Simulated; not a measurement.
# Gap series from Fe(100) / 4.0 Å vacuum / Fe(100)

Wanted: the decay constant and apparent barrier from a series of gaps about Fe(100) / 4.0 Å vacuum / Fe(100).

Main program and level: unnamed code; plane-wave DFT, PBE, PAW files, collinear spin; density and current solved under bias between two reservoirs (Landauer), atoms on ideal sites.

## 1. Starting point

The cell holds 34 atoms: 34 Fe. Its edges and angles: a = 2.866 Å, b = 2.866 Å, c = 63.864 Å, α = 90.0°, β = 90.0°, γ = 90.0°. It derives from Fe. Regions: left lead, 17 atoms (17 Fe); right lead, 17 atoms (17 Fe). Vacuum lies along c.

## 2. Gap of 4.0 Å

The density is solved on a 7×7 mesh with one point along the slab's normal, since vacuum closes the cell; the transmission takes a finer 14×14 mesh, because tunnelling weighs small parts of the zone. The current is taken at 300 K, and the energy step of 0.036 eV resolves that Fermi function; the density is filled with the wider smearing of 0.1 eV, which the coarser mesh needs. The outer part of each lead acts as a reservoir.

input.yaml reads:

```yaml
crystal:
  lattice:
    - [2.8665, 0.0, 0.0]
    - [0.0, 2.8665, 0.0]
    - [0.0, 0.0, 63.864]
  atoms:
    - { symbol: Fe, position: [0.0, 0.0, 0.1096079168], spin: 3.0 }
    - { symbol: Fe, position: [0.5, 0.5, 0.1320501378], spin: 3.0 }
    - { symbol: Fe, position: [0.0, 0.0, 0.1544923588], spin: 3.0 }
    - { symbol: Fe, position: [0.5, 0.5, 0.1769345797], spin: 3.0 }
    - { symbol: Fe, position: [0.0, 0.0, 0.1993768007], spin: 3.0 }
    - { symbol: Fe, position: [0.5, 0.5, 0.2218190217], spin: 3.0 }
    - { symbol: Fe, position: [0.0, 0.0, 0.2442612426], spin: 3.0 }
    - { symbol: Fe, position: [0.5, 0.5, 0.2667034636], spin: 3.0 }
    - { symbol: Fe, position: [0.0, 0.0, 0.2891456846], spin: 3.0 }
    - { symbol: Fe, position: [0.5, 0.5, 0.3115879055], spin: 3.0 }
    - { symbol: Fe, position: [0.0, 0.0, 0.3340301265], spin: 3.0 }
    - { symbol: Fe, position: [0.5, 0.5, 0.3564723475], spin: 3.0 }
    - { symbol: Fe, position: [0.0, 0.0, 0.3789145685], spin: 3.0 }
    - { symbol: Fe, position: [0.5, 0.5, 0.4013567894], spin: 3.0 }
    - { symbol: Fe, position: [0.0, 0.0, 0.4237990104], spin: 3.0 }
    - { symbol: Fe, position: [0.5, 0.5, 0.4462412314], spin: 3.0 }
    - { symbol: Fe, position: [0.0, 0.0, 0.4686834523], spin: 3.0 }
    - { symbol: Fe, position: [0.0, 0.0, 0.5313165477], spin: 3.0 }
    - { symbol: Fe, position: [0.5, 0.5, 0.5537587686], spin: 3.0 }
    - { symbol: Fe, position: [0.0, 0.0, 0.5762009896], spin: 3.0 }
    - { symbol: Fe, position: [0.5, 0.5, 0.5986432106], spin: 3.0 }
    - { symbol: Fe, position: [0.0, 0.0, 0.6210854315], spin: 3.0 }
    - { symbol: Fe, position: [0.5, 0.5, 0.6435276525], spin: 3.0 }
    - { symbol: Fe, position: [0.0, 0.0, 0.6659698735], spin: 3.0 }
    - { symbol: Fe, position: [0.5, 0.5, 0.6884120945], spin: 3.0 }
    - { symbol: Fe, position: [0.0, 0.0, 0.7108543154], spin: 3.0 }
    - { symbol: Fe, position: [0.5, 0.5, 0.7332965364], spin: 3.0 }
    - { symbol: Fe, position: [0.0, 0.0, 0.7557387574], spin: 3.0 }
    - { symbol: Fe, position: [0.5, 0.5, 0.7781809783], spin: 3.0 }
    - { symbol: Fe, position: [0.0, 0.0, 0.8006231993], spin: 3.0 }
    - { symbol: Fe, position: [0.5, 0.5, 0.8230654203], spin: 3.0 }
    - { symbol: Fe, position: [0.0, 0.0, 0.8455076412], spin: 3.0 }
    - { symbol: Fe, position: [0.5, 0.5, 0.8679498622], spin: 3.0 }
    - { symbol: Fe, position: [0.0, 0.0, 0.8903920832], spin: 3.0 }
magnetization:
  spin_polarized: true
kpoints:
  mp_grid: { grid: [7, 7, 1] }
hamiltonian:
  xc: pbe
scf:
  occupations: { method: fermi_dirac, width: 0.1 }
  max_iter: 80
output:
  current_voltage:
    leads: [[7, 9], [24, 26]]
    bias: [0.4, 0.8]
    kmesh: [14, 14]
    de: 0.036
    electrode_ends: [16, 17]
  write_potential: true
  write_density: true
  volumetric_format: npy
  elf: true
```

Started as:

```sh
$ dft run input.yaml --threads 4 --pin off --max-ram 15360MiB --backend cpu --events-out ev --progress --plain --runs-dir out
```

Numbers of over 12 decimals in the logs are rounded to 6 here.

The program printed:

```text
Engine: dft, x86_64-unknown-linux-gnu
Pseudopotentials: kind: paw
Pseudopotential: Fe, paw, valence charge 16, recommended cutoff 420 eV (normal), Fe.paw
Functional definition: PBE
  parameter kappa = 0.804
  parameter beta = 0.066725
  exchange = pbe_x(kappa = kappa, mu = beta*pi^2/3)
  correlation = pbe_c(beta = beta)
Crystal: 34 atoms, lattice volume = 524.759 Å³
Basis set: ecut = 420 eV, 10273 PW (Γ)
Bands: 388, of which v1, the nominal top of the filled ones, is band 272 counted from 1 (271 counted from 0)
Symmetry: 16 space group operations
Space group: P4/mmm (ITA 123), of the structure as read, at distance tolerance 8.1e-5 Å
Magnetic group: BNS 123.339 (UNI 999), of the structure as read, at distance tolerance 8.1e-5 Å
k-points: 10 of 49
Non-local potential: Fe, projectors of the file, l = 0: 3, l = 1: 2, l = 2: 3, l = 3: 1
PAW form: soft (Blöchl's): semilocal exchange-correlation on the pseudo side does not see the compensation charge
PAW one-centre angular grid: Fe, 590 points (default); XC on 64 Gauss nodes
Initial density: superposition of atomic densities (neutral atoms: chi_scale 0, normalization atom)
Starting moments: Σ|m| = 102 μB on 34 of 34 sites
Initial wavefunctions: pseudopotential atomic-orbital guess
Functional: x = pbe(κ = 0.804, μ = 0.219515), c = pbe(β = 0.066725)
SCF iter   1: F=—  HF=-152332.846388 eV  |F-HF|=—  |Δ(HF+E_count)|=         —  Δρ=8.37e-2 (↑8.37e-2 ↓5.58e-2)  dr2=1.42e2  dr2_m=1.35e1  M=80.693 μB ∫|m|=81.979 μB  β_m=0.30  ethr=3.10e-3  ⟨swp⟩=6.5  Hψ=30651  notcnv=0  defer=581
Mixer restart at iter 1: flushing history
preconditioner: auto → LDOS  [metal: Δε(μ)=0.002 eV  Ē_g=7.771 eV  σ=0.100 eV  W_gap=0.01  n_scr=186 (ndim 8)  ℏωp=26.7 eV  f_vac=0.201  D(μ)=27.83/eV (n_scr^D=242)]
spin=Collinear: LDOS preconditioning applied to the charge; magnetization (m = ρ↑ − ρ↓) channel mixes plain (no charge-response kernel on spin).
SCF iter   2: F=—  HF=-152314.459839 eV  |F-HF|=—  |Δ(HF+E_count)|=    1.84e1  Δρ=2.79e-2 (↑1.69e-2 ↓2.79e-2)  dr2=1.07e1  dr2_m=2.05e0  M=84.293 μB ∫|m|=86.499 μB  β_m=0.32  ethr=3.10e-3  ⟨swp⟩=3.1  Hψ=14356  notcnv=0  defer=1076
SCF iter   3: F=—  HF=-152323.009815 eV  |F-HF|=—  |Δ(HF+E_count)|=    8.55e0  Δρ=1.73e-2 (↑1.38e-2 ↓1.73e-2)  dr2=4.18e-1  dr2_m=1.09e0  M=82.328 μB ∫|m|=85.012 μB  β_m=0.41  ethr=1.96e-3  ⟨swp⟩=2.9  Hψ=10220  notcnv=0  defer=1079
SCF iter   4: F=—  HF=-152328.613764 eV  |F-HF|=—  |Δ(HF+E_count)|=    5.60e0  Δρ=9.41e-3 (↑8.07e-3 ↓9.41e-3)  dr2=9.15e-1  dr2_m=3.37e-1  M=81.345 μB ∫|m|=84.564 μB  β_m=0.70  ethr=7.68e-5  ⟨swp⟩=3.2  Hψ=15770  notcnv=0  defer=1079
SCF iter   5: F=—  HF=-152331.328130 eV  |F-HF|=—  |Δ(HF+E_count)|=    2.71e0  Δρ=5.59e-3 (↑5.59e-3 ↓4.15e-3)  dr2=3.21e-1  dr2_m=5.21e-2  M=81.170 μB ∫|m|=84.882 μB  β_m=0.59  ethr=7.68e-5  ⟨swp⟩=2.0  Hψ=11949  notcnv=0  defer=1081
SCF iter   6: F=—  HF=-152331.690826 eV  |F-HF|=—  |Δ(HF+E_count)|=   3.63e-1  Δρ=2.35e-3 (↑2.35e-3 ↓1.84e-3)  dr2=1.13e-1  dr2_m=3.04e-3  M=80.834 μB ∫|m|=84.739 μB  β_m=0.60  ethr=5.90e-5  ⟨swp⟩=2.0  Hψ=12659  notcnv=0  defer=1088
SCF iter   7: F=—  HF=-152331.739614 eV  |F-HF|=—  |Δ(HF+E_count)|=   4.88e-2  Δρ=6.63e-4 (↑6.63e-4 ↓5.48e-4)  dr2=1.50e-2  dr2_m=6.75e-4  M=80.529 μB ∫|m|=84.528 μB  β_m=0.60  ethr=2.08e-5  ⟨swp⟩=2.0  Hψ=11400  notcnv=0  defer=1088
SCF iter   8: F=—  HF=-152331.740679 eV  |F-HF|=—  |Δ(HF+E_count)|=   1.06e-3  Δρ=5.26e-4 (↑5.26e-4 ↓2.37e-4)  dr2=2.33e-3  dr2_m=4.34e-4  M=80.445 μB ∫|m|=84.472 μB  β_m=0.60  ethr=2.76e-6  ⟨swp⟩=2.0  Hψ=10345  notcnv=0  defer=1088
SCF iter   9: F=—  HF=-152331.740508 eV  |F-HF|=—  |Δ(HF+E_count)|=   1.71e-4  Δρ=2.04e-4 (↑2.04e-4 ↓1.03e-4)  dr2=2.14e-4  dr2_m=6.69e-5  M=80.462 μB ∫|m|=84.490 μB  β_m=0.58  ethr=4.28e-7  ⟨swp⟩=2.2  Hψ=10550  notcnv=0  defer=1088
SCF iter  10: F=—  HF=-152331.740496 eV  |F-HF|=—  |Δ(HF+E_count)|=   1.27e-5  Δρ=8.91e-5 (↑8.91e-5 ↓5.14e-5)  dr2=9.48e-5  dr2_m=1.56e-5  M=80.464 μB ∫|m|=84.493 μB  β_m=0.56  ethr=3.93e-8  ⟨swp⟩=3.0  Hψ=13287  notcnv=0  defer=1088
SCF iter  11: F=—  HF=-152331.740496 eV  |F-HF|=—  |Δ(HF+E_count)|=   1.43e-7  Δρ=3.66e-5 (↑3.66e-5 ↓1.68e-5)  dr2=1.45e-5  dr2_m=1.88e-6  M=80.461 μB ∫|m|=84.491 μB  β_m=0.53  ethr=1.74e-8  ⟨swp⟩=2.0  Hψ=9904  notcnv=0  defer=1088
SCF iter  12: F=—  HF=-152331.740496 eV  |F-HF|=—  |Δ(HF+E_count)|=   4.75e-7  Δρ=1.64e-5 (↑1.64e-5 ↓1.06e-5)  dr2=1.78e-6  dr2_m=3.19e-7  M=80.463 μB ∫|m|=84.492 μB  β_m=0.49  ethr=2.67e-9  ⟨swp⟩=2.1  Hψ=10998  notcnv=0  defer=1088
SCF iter  13: F=—  HF=-152331.740496 eV  |F-HF|=—  |Δ(HF+E_count)|=   8.16e-8  Δρ=5.08e-6 (↑4.13e-6 ↓5.08e-6)  dr2=2.36e-7  dr2_m=6.33e-8  M=80.462 μB ∫|m|=84.492 μB  β_m=0.60  ethr=3.27e-10  ⟨swp⟩=2.6  Hψ=12214  notcnv=0  defer=1088
SCF iter  14: F=—  HF=-152331.740496 eV  |F-HF|=—  |Δ(HF+E_count)|=   1.57e-7  Δρ=2.67e-6 (↑2.67e-6 ↓2.16e-6)  dr2=4.49e-8  dr2_m=1.32e-8  M=80.462 μB ∫|m|=84.491 μB  β_m=0.57  ethr=4.34e-11  ⟨swp⟩=2.6  Hψ=12917  notcnv=0  defer=1088
SCF iter  15: F=-152331.740496 eV  HF=-152331.740496 eV  |F-HF|=7.01e-8  |Δ(HF+E_count)|=   3.26e-9  Δρ=1.58e-6 (↑1.26e-6 ↓1.58e-6)  dr2=7.79e-8  dr2_m=3.93e-9  M=80.462 μB ∫|m|=84.491 μB  ethr=8.26e-12  ⟨swp⟩=12.4  Hψ=45554  notcnv=0
SCF 1 converged in 15 iterations: F = -152331.740496 eV  dr2 = 7.79e-8
  greatest PAW one-centre occupation: 1.003 electrons in one spin orbital (limit 2), on the Fe atom at site 17 (counted from 0), in its partial waves of l = 1
bias +0 V, iteration  1: dr2 2.36e-1 eV, mean Fermi level 12.7184 eV
bias +0 V, iteration  2: dr2 1.13e-1 eV, mean Fermi level 12.7201 eV
bias +0 V, iteration  3: dr2 2.00e-3 eV, mean Fermi level 12.7188 eV
bias +0 V, iteration  4: dr2 4.37e-4 eV, mean Fermi level 12.7215 eV
bias +0 V, iteration  5: dr2 8.02e-4 eV, mean Fermi level 12.7201 eV
bias +0 V, iteration  6: dr2 2.66e-4 eV, mean Fermi level 12.7211 eV
bias +0 V, iteration  7: dr2 1.73e-4 eV, mean Fermi level 12.7203 eV
bias +0 V, iteration  8: dr2 2.55e-5 eV, mean Fermi level 12.7212 eV
bias +0 V, iteration  9: dr2 5.24e-5 eV, mean Fermi level 12.7209 eV
bias +0 V, iteration 10: dr2 9.35e-6 eV, mean Fermi level 12.7210 eV
bias +0 V, iteration 11: dr2 9.39e-7 eV, mean Fermi level 12.7209 eV
bias +0 V, iteration 12: dr2 1.91e-7 eV, mean Fermi level 12.7210 eV
bias +0 V, iteration 13: dr2 2.61e-7 eV, mean Fermi level 12.7211 eV
bias +0 V, iteration 14: dr2 3.25e-7 eV, mean Fermi level 12.7211 eV
bias +0 V, iteration 15: dr2 1.02e-7 eV, mean Fermi level 12.7211 eV
bias +0 V, iteration 16: dr2 2.52e-8 eV, mean Fermi level 12.7211 eV
bias +0.4 V, iteration  1: dr2 8.04e2 eV, mean Fermi level 12.7395 eV
bias +0.4 V, iteration  2: dr2 1.64e2 eV, mean Fermi level 12.7182 eV
bias +0.4 V, iteration  3: dr2 2.42e0 eV, mean Fermi level 12.7144 eV
bias +0.4 V, iteration  4: dr2 8.44e-1 eV, mean Fermi level 12.7337 eV
bias +0.4 V, iteration  5: dr2 5.59e-1 eV, mean Fermi level 12.7068 eV
bias +0.4 V, iteration  6: dr2 1.78e-1 eV, mean Fermi level 12.7272 eV
bias +0.4 V, iteration  7: dr2 1.34e-1 eV, mean Fermi level 12.7161 eV
bias +0.4 V, iteration  8: dr2 5.48e-2 eV, mean Fermi level 12.7203 eV
bias +0.4 V, iteration  9: dr2 9.63e-3 eV, mean Fermi level 12.7216 eV
bias +0.4 V, iteration 10: dr2 6.55e-3 eV, mean Fermi level 12.7222 eV
bias +0.4 V, iteration 11: dr2 3.65e-3 eV, mean Fermi level 12.7226 eV
bias +0.4 V, iteration 12: dr2 8.84e-4 eV, mean Fermi level 12.7219 eV
bias +0.4 V, iteration 13: dr2 1.76e-4 eV, mean Fermi level 12.7222 eV
bias +0.4 V, iteration 14: dr2 1.15e-4 eV, mean Fermi level 12.7221 eV
bias +0.4 V, iteration 15: dr2 8.14e-5 eV, mean Fermi level 12.7219 eV
bias +0.4 V, iteration 16: dr2 2.32e-5 eV, mean Fermi level 12.7220 eV
bias +0.4 V, iteration 17: dr2 9.87e-6 eV, mean Fermi level 12.7219 eV
bias +0.4 V, iteration 18: dr2 1.80e-5 eV, mean Fermi level 12.7220 eV
bias +0.4 V, iteration 19: dr2 1.50e-6 eV, mean Fermi level 12.7220 eV
bias +0.4 V, iteration 20: dr2 5.24e-7 eV, mean Fermi level 12.7220 eV
bias +0.4 V, iteration 21: dr2 4.55e-7 eV, mean Fermi level 12.7220 eV
bias +0.4 V, iteration 22: dr2 9.57e-8 eV, mean Fermi level 12.7220 eV
bias +0.8 V, iteration  1: dr2 8.64e-1 eV, mean Fermi level 12.7221 eV
bias +0.8 V, iteration  2: dr2 4.59e-1 eV, mean Fermi level 12.7230 eV
[...]
bias +0.8 V, iteration 10: dr2 2.66e-4 eV, mean Fermi level 12.7214 eV
bias +0.8 V, iteration 11: dr2 2.13e-4 eV, mean Fermi level 12.7214 eV
bias +0.8 V, iteration 12: dr2 6.33e-5 eV, mean Fermi level 12.7214 eV
bias +0.8 V, iteration 13: dr2 5.12e-5 eV, mean Fermi level 12.7213 eV
bias +0.8 V, iteration 14: dr2 7.17e-6 eV, mean Fermi level 12.7214 eV
bias +0.8 V, iteration 15: dr2 2.75e-6 eV, mean Fermi level 12.7214 eV
bias +0.8 V, iteration 16: dr2 4.05e-6 eV, mean Fermi level 12.7214 eV
bias +0.8 V, iteration 17: dr2 1.07e-6 eV, mean Fermi level 12.7214 eV
bias +0.8 V, iteration 18: dr2 2.41e-7 eV, mean Fermi level 12.7214 eV
bias +0.8 V, iteration 19: dr2 1.07e-7 eV, mean Fermi level 12.7214 eV
bias +0.8 V, iteration 20: dr2 1.24e-7 eV, mean Fermi level 12.7214 eV
bias +0.8 V, iteration 21: dr2 4.63e-8 eV, mean Fermi level 12.7214 eV
transmission: 225 of 2232 steps passed
transmission: 450 of 2232 steps passed
[...]
transmission: 2304 of 2304 steps passed
WARN: The output density's exchange-correlation potential varies sharply where the density is thin. Do not read a vacuum level from v_tot or v_xc, or from such a field of the output density. On a cell that repeats whose density bears no net charge and no dipole along the vacuum's axis use v_es (v_loc + v_h of the components); under efield.dipole_correction with no amplitude use v_es + v_field, which holds any externa [...]
SCF converged after 15 iterations
Magnetization: 80.4623 μB (312.2312 up, 231.7688 down)
Absolute magnetization: 84.4935 μB (∫|ρ↑−ρ↓|, with the PAW one-centre terms)
Spin contamination: 1.4280 ħ² per cell (⟨S²⟩ above its minimum at these occupations)
Per-site moments (μB) at R_I (Å): [(2.983899, 1.024016), (2.416294, 1.024016), (2.413869, 1.024015), (2.293528, 1.024015), (2.296632, 1.024016), (2.276484, 1.024015), (2.279686, 1.024015), (2.272411, 1.024016), (2.275232, 1.024015), (2.272917, 1.024015), (2.277638, 1.024016), (2.279163, 1.024016), (2.290773, 1.024015), (2.297627, 1.024015), (2.397890, 1.024016), (2.415656, 1.024015), (2.998149, 1.024015), (2.998149,  [...]
Free energy (F): -152331.740496 eV
Harris-Foulkes:  -152331.740496 eV  (|F-HF|=7.01e-8)
Internal energy: -152330.586716 eV  (E = F + TS)
E sigma→0 (E₀):  -152331.163606 eV
Entropy (-TS):   -1.153780 eV (-33.935 meV/atom)
Fermi energy:    12.715110 eV
--- Per-component energies (eV) ---
  E_band       = -10334.710463
  E_kinetic    = 11860.170852
  E_local      = -1199695.707199  (includes V_loc(G=0)·N_el)
  E_nonlocal   = 7472.231576
  E_hartree    = 592677.244832
  E_xc         = -3983.296501
  E_vxc        = -5127.370847  (∫ρ·V_xc dr)
  E_paw        = -46477.483735  (= ΣΔE_a)
  E_vpaw       = -10198.275459  (= ΣTr[D̂ρ^β])
  E_aug_tail   = 0.026205  (compensation charges beyond the density's cutoff)
  E_ewald      = 485816.227253
  E_smearing   = -1.153780  (= −TS)
  E_closure    = -0.000000  (closes the sum)
  Σ components = -152331.740496   (vs F -152331.740496, Δ=0.00e0)
--- Band table (eV; the first three rows and the last of 20) ---
  k-point 0 ↑: bands = [... 268 lower, 11.5068, 11.5068, 11.5100, 11.5100, 11.6051, 11.6051, 11.6486, 11.6508, ... 112 higher]
  k-point 1 ↑: bands = [... 268 lower, 11.4706, 11.4730, 11.4825, 11.4931, 11.5751, 11.5801, 11.6564, 11.6597, ... 112 higher]
  k-point 2 ↑: bands = [... 268 lower, 11.5045, 11.5069, 11.5133, 11.5167, 11.5185, 11.5301, 11.5722, 11.5728, ... 112 higher]
  k-point 9 ↓: bands = [... 268 lower, 14.6490, 14.6491, 14.6555, 14.6664, 14.6675, 14.6689, 14.6755, 14.6768, ... 112 higher]
--- Current–voltage curve ---
  leads      : [7, 9] from 7.00 to 29.93 and [24, 26] from 33.93 to 56.86 Å, reservoirs outside 21.59 and 42.27
  electrodes : end at 29.93 and 33.93 Å
  density    : 408 bands, filled at a thermal energy of 1.000e-1 eV; current at 300 K
  bias (V)   current (A)   every other point   every other energy   edges, levels   drop (V)   electrons moved   misfit (meV)   iterations
        +0      0.0000e0            0.0000e0             0.0000e0        0.0000e0     +0.000            0.00e0           40.9   16
      +0.4     6.0767e-6           6.3234e-6            6.0409e-6       5.0598e-8     +0.363           4.40e-3           43.4   22
      +0.8     1.1521e-5           1.1478e-5            1.1517e-5       2.7179e-7     +0.719           8.92e-3           44.2   21
  At 0 V the conductance is 1.5785e-5 S, 1.9210e14 S/m².
```

Elapsed: 24 min, on 4 threads of Intel Xeon 6975P-C (Granite Rapids), shared host; peak memory 8.8 GiB.

Numbers from this step:

```
free energy                               : -152331.7405 eV
energy at zero smearing                   : -152331.1636 eV
Fermi energy                              : 12.72 eV
magnetization                             : 80.46 μB
absolute magnetization                    : 84.49 μB
conductance at 0 V                        : 1.92e14 S/m²
conductance at 0 V per cell               : 0.2037 G₀
current at 0.4 V                          : 6.08e-6 A
voltage drop at 0.4 V                     : 0.3627 V
current at 0.8 V                          : 1.15e-5 A
voltage drop at 0.8 V                     : 0.7187 V
cell area                                 : 8.217 Å²
I/V at the lowest positive bias, per cell : 0.1961 G₀
```

Cell area 8.217 Å². Current through one cell against bias:

| bias (V) | I (μA) | current ampere up (μA) | current_ampere down (μA) |
| --- | --- | --- | --- |
| 0.000 | 0 | 0 | 0 |
| 0.400 | 6.08 | 4.57 | 1.51 |
| 0.800 | 11.5 | 8.82 | 2.70 |

Curves for up to five of the biases; the window between the two Fermi levels is ±V/2. Transmission per spin, zone mean, spin up against energy, zero at the mean Fermi level; read off at these points:

| energy (eV) | 0 V | 0.4 V | 0.8 V |
| --- | --- | --- | --- |
| -0.684 | - | - | 0.164 |
| -0.612 | - | - | 0.182 |
| -0.540 | - | - | 0.197 |
| -0.504 | - | - | 0.205 |
| -0.432 | - | 0.225 | 0.218 |
| -0.360 | - | 0.230 | 0.214 |
| -0.288 | 0.254 | 0.250 | 0.236 |
| -0.216 | 0.264 | 0.285 | 0.223 |
| -0.180 | 0.273 | 0.275 | 0.251 |
| -0.108 | 0.281 | 0.279 | 0.284 |
| -0.036 | 0.291 | 0.264 | 0.291 |
| 0.000 | 0.296 | 0.298 | 0.267 |
| 0.036 | 0.301 | 0.287 | 0.298 |
| 0.108 | 0.308 | 0.314 | 0.294 |
| 0.180 | 0.350 | 0.295 | 0.311 |
| 0.216 | 0.341 | 0.333 | 0.317 |
| 0.288 | 0.380 | 0.339 | 0.331 |
| 0.360 | - | 0.364 | 0.339 |
| 0.432 | - | 0.368 | 0.352 |
| 0.504 | - | - | 0.364 |
| 0.540 | - | - | 0.388 |
| 0.612 | - | - | 0.412 |
| 0.684 | - | - | 0.410 |

Curves for up to five of the biases; the window between the two Fermi levels is ±V/2. Transmission per spin, zone mean, spin down against energy, zero at the mean Fermi level; read off at these points:

| energy (eV) | 0 V | 0.4 V | 0.8 V |
| --- | --- | --- | --- |
| -0.684 | - | - | 0.0527 |
| -0.648 | - | - | 0.0610 |
| -0.612 | - | - | 0.0606 |
| -0.576 | - | - | 0.0646 |
| -0.540 | - | - | 0.0746 |
| -0.504 | - | - | 0.0514 |
| -0.468 | - | 0.166 | 0.0703 |
| -0.432 | - | 0.158 | 0.0952 |
| -0.396 | - | 0.174 | 0.0968 |
| -0.360 | - | 0.178 | 0.0901 |
| -0.324 | - | 0.174 | 0.0963 |
| -0.288 | 0.184 | 0.159 | 0.0928 |
| -0.252 | 0.173 | 0.132 | 0.110 |
| -0.216 | 0.178 | 0.116 | 0.103 |
| -0.180 | 0.184 | 0.0956 | 0.107 |
| -0.144 | 0.187 | 0.111 | 0.111 |
| -0.108 | 0.142 | 0.123 | 0.133 |
| -0.072 | 0.129 | 0.178 | 0.119 |
| -0.036 | 0.114 | 0.123 | 0.119 |
| 0.000 | 0.107 | 0.0644 | 0.0988 |
| 0.036 | 0.107 | 0.0644 | 0.0848 |
| 0.072 | 0.0952 | 0.0923 | 0.0841 |
| 0.108 | 0.109 | 0.0626 | 0.0853 |
| 0.144 | 0.0780 | 0.0545 | 0.0335 |
| 0.180 | 0.102 | 0.0587 | 0.0820 |
| 0.216 | 0.105 | 0.0589 | 0.0700 |
| 0.252 | 0.101 | 0.0533 | 0.0368 |
| 0.288 | 0.110 | 0.0411 | 0.0518 |
| 0.324 | - | 0.0282 | 0.0395 |
| 0.360 | - | 0.0375 | 0.0567 |
| 0.396 | - | 0.0719 | 0.0683 |
| 0.432 | - | 0.0762 | 0.0712 |
| 0.468 | - | 0.0883 | 0.0573 |
| 0.504 | - | - | 0.0569 |
| 0.540 | - | - | 0.0682 |
| 0.576 | - | - | 0.0906 |
| 0.612 | - | - | 0.0881 |
| 0.648 | - | - | 0.0954 |
| 0.684 | - | - | 0.110 |

The open channels of the leads at 0 V, zone mean by energy, zero at the Fermi level:

| energy (eV) | channels left up | channels_left down | channels right up | channels_right down |
| --- | --- | --- | --- | --- |
| -0.288 | 2.21 | 1.32 | 2.21 | 1.32 |
| -0.252 | 2.19 | 1.07 | 2.19 | 1.07 |
| -0.216 | 2.17 | 1.03 | 2.17 | 1.03 |
| -0.180 | 2.19 | 1.01 | 2.19 | 1.01 |
| -0.144 | 2.21 | 1.03 | 2.21 | 1.03 |
| -0.108 | 2.01 | 0.990 | 2.01 | 0.990 |
| -0.072 | 1.99 | 0.949 | 1.99 | 0.949 |
| -0.036 | 2.01 | 0.949 | 2.01 | 0.949 |
| 0.000 | 2.01 | 0.990 | 2.01 | 0.990 |
| 0.036 | 2.01 | 0.949 | 2.01 | 0.949 |
| 0.072 | 1.79 | 0.949 | 1.79 | 0.949 |
| 0.108 | 1.59 | 0.806 | 1.59 | 0.806 |
| 0.144 | 1.34 | 0.806 | 1.34 | 0.806 |
| 0.180 | 1.28 | 0.806 | 1.28 | 0.806 |
| 0.216 | 1.24 | 0.847 | 1.24 | 0.847 |
| 0.252 | 1.16 | 0.867 | 1.16 | 0.867 |
| 0.288 | 1.14 | 0.888 | 1.14 | 0.888 |

Table of Hartree potential energy less that at 0 V, planar mean by z:

| z (Å) | 0.4 V (eV) | 0.8 V (eV) |
| --- | --- | --- |
| 0 | 0.0021 | 0.0044 |
| 2 | 0.0777 | 0.155 |
| 4 | 0.152 | 0.303 |
| 6 | 0.202 | 0.402 |
| 8 | 0.201 | 0.400 |
| 10 | 0.199 | 0.398 |
| 12 | 0.197 | 0.394 |
| 14 | 0.195 | 0.389 |
| 16 | 0.189 | 0.378 |
| 18 | 0.185 | 0.366 |
| 20 | 0.185 | 0.359 |
| 22 | 0.180 | 0.344 |
| 24 | 0.176 | 0.324 |
| 26 | 0.174 | 0.328 |
| 28 | 0.154 | 0.296 |
| 30 | 0.142 | 0.298 |
| 32 | -0.0380 | -0.00595 |
| 34 | -0.137 | -0.229 |
| 36 | -0.157 | -0.302 |
| 38 | -0.177 | -0.361 |
| 40 | -0.177 | -0.366 |
| 42 | -0.180 | -0.370 |
| 44 | -0.188 | -0.379 |
| 46 | -0.185 | -0.375 |
| 48 | -0.189 | -0.382 |
| 50 | -0.193 | -0.389 |
| 52 | -0.195 | -0.393 |
| 54 | -0.198 | -0.397 |
| 56 | -0.199 | -0.399 |
| 58 | -0.198 | -0.397 |
| 60 | -0.143 | -0.285 |
| 62 | -0.0684 | -0.136 |

(Part 1 of 2 ends here.)

[Logs are printed without paths, hosts, clocks, repeated set-up lines and the standing remarks that a program may print on its own settings, such as how far it seeks lower states.]

[Hosts, paths, dates, database ids (printed as entryN), source tags and the programs' standing remarks are cut or masked in the printed files.]
